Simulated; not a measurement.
# Calculated records

## Simulated STM of Rh(210)

The cell holds 11 atoms: 11 Rh. Cell: a = 3.800 Å, b = 4.654 Å, c = 25.497 Å, α = 90.0°, β = 90.0°, γ = 114.1°. Vacuum lies along c.

```xyz
11
Lattice="3.8000 0.0000 0.0000 -1.9000 4.2485 0.0000 0.0000 0.0000 25.4971" Properties=species:S:1:pos:R:3
Rh    0.0000    0.8497    8.5000
Rh    1.9000    2.5491    9.3497
Rh    1.9000    0.0000   10.1994
Rh    0.0012    1.7084   10.9939
Rh    1.9008    3.4180   11.8663
Rh    1.9014    0.8543   12.7193
Rh    0.0016    2.5279   13.5385
Rh    0.0018   -0.0158   14.3940
Rh    1.9030    1.7173   15.2936
Rh    0.0020    3.4017   16.0604
Rh    0.0034    0.8489   16.8164
```

| Quantity | Value |
| --- | --- |
| method | plane-wave DFT, r2SCAN, built-in PAW; Tersoff-Hamann images (and 1 further level or step) |
| program | unnamed code |
| settings of one run | cutoff 500 eV, 18×14×1 k-mesh, Fermi-Dirac occupations, smearing width 0.05 eV, surface Rh(210), biases (-0.1, -0.5, -1, 0.1, 0.5, 1) V, heights (2.5, 4) Å |
| cost | 4 runs, 39 min in all on 4 threads of Arm Neoverse N1, shared host (the runs of this entry) |
| notes | The program’s warnings: xc potential rough in thin density. Windows of 0.1 eV or less hold few states of the mesh, so their images are sensitive to sampling. The in-plane cell was held at the value typed in, not relaxed. Spin-orbit coupling is left out, which matters for the bands of elements this heavy. |
| work function | 4.63 eV |
| filled states, sample bias -0.1 V, setpoint the mean density at 2.5 Å | corrugation 0.69 Å, highest over Rh |
| filled states, sample bias -0.1 V, setpoint the mean density at 4 Å | corrugation 0.26 Å, highest over Rh |
| filled states, sample bias -0.5 V, setpoint the mean density at 2.5 Å | corrugation 0.64 Å, highest over Rh |
| filled states, sample bias -0.5 V, setpoint the mean density at 4 Å | corrugation 0.24 Å, highest over Rh |
| filled states, sample bias -1 V, setpoint the mean density at 2.5 Å | corrugation 0.59 Å, highest over Rh |
| filled states, sample bias -1 V, setpoint the mean density at 4 Å | corrugation 0.22 Å, highest over Rh |
| empty states, sample bias +0.1 V, setpoint the mean density at 2.5 Å | corrugation 0.65 Å, highest over Rh |
| empty states, sample bias +0.1 V, setpoint the mean density at 4 Å | corrugation 0.23 Å, highest over Rh |
| empty states, sample bias +0.5 V, setpoint the mean density at 2.5 Å | corrugation 0.76 Å, highest over Rh |
| empty states, sample bias +0.5 V, setpoint the mean density at 4 Å | corrugation 0.31 Å, highest over Rh |
| empty states, sample bias +1 V, setpoint the mean density at 2.5 Å | corrugation 0.73 Å, highest over Rh |
| empty states, sample bias +1 V, setpoint the mean density at 4 Å | corrugation 0.26 Å, highest over Rh |

The bright spots lie over Rh in the filled states and over Rh in the empty states, with corrugations from 0.22 to 0.76 Å. Between 3 and 5 Å the density falls as exp(−2κz) with κ from 1.08 to 1.24 Å⁻¹, so the current drops by a factor of 8.7 to 12 per ångström.

[Logs are printed without paths, hosts, clocks, repeated set-up lines and the standing remarks that a program may print on its own settings, such as how far it seeks lower states.]

[Hosts, paths, dates, database ids (printed as entryN), source tags and the programs' standing remarks are cut or masked in the printed files.]
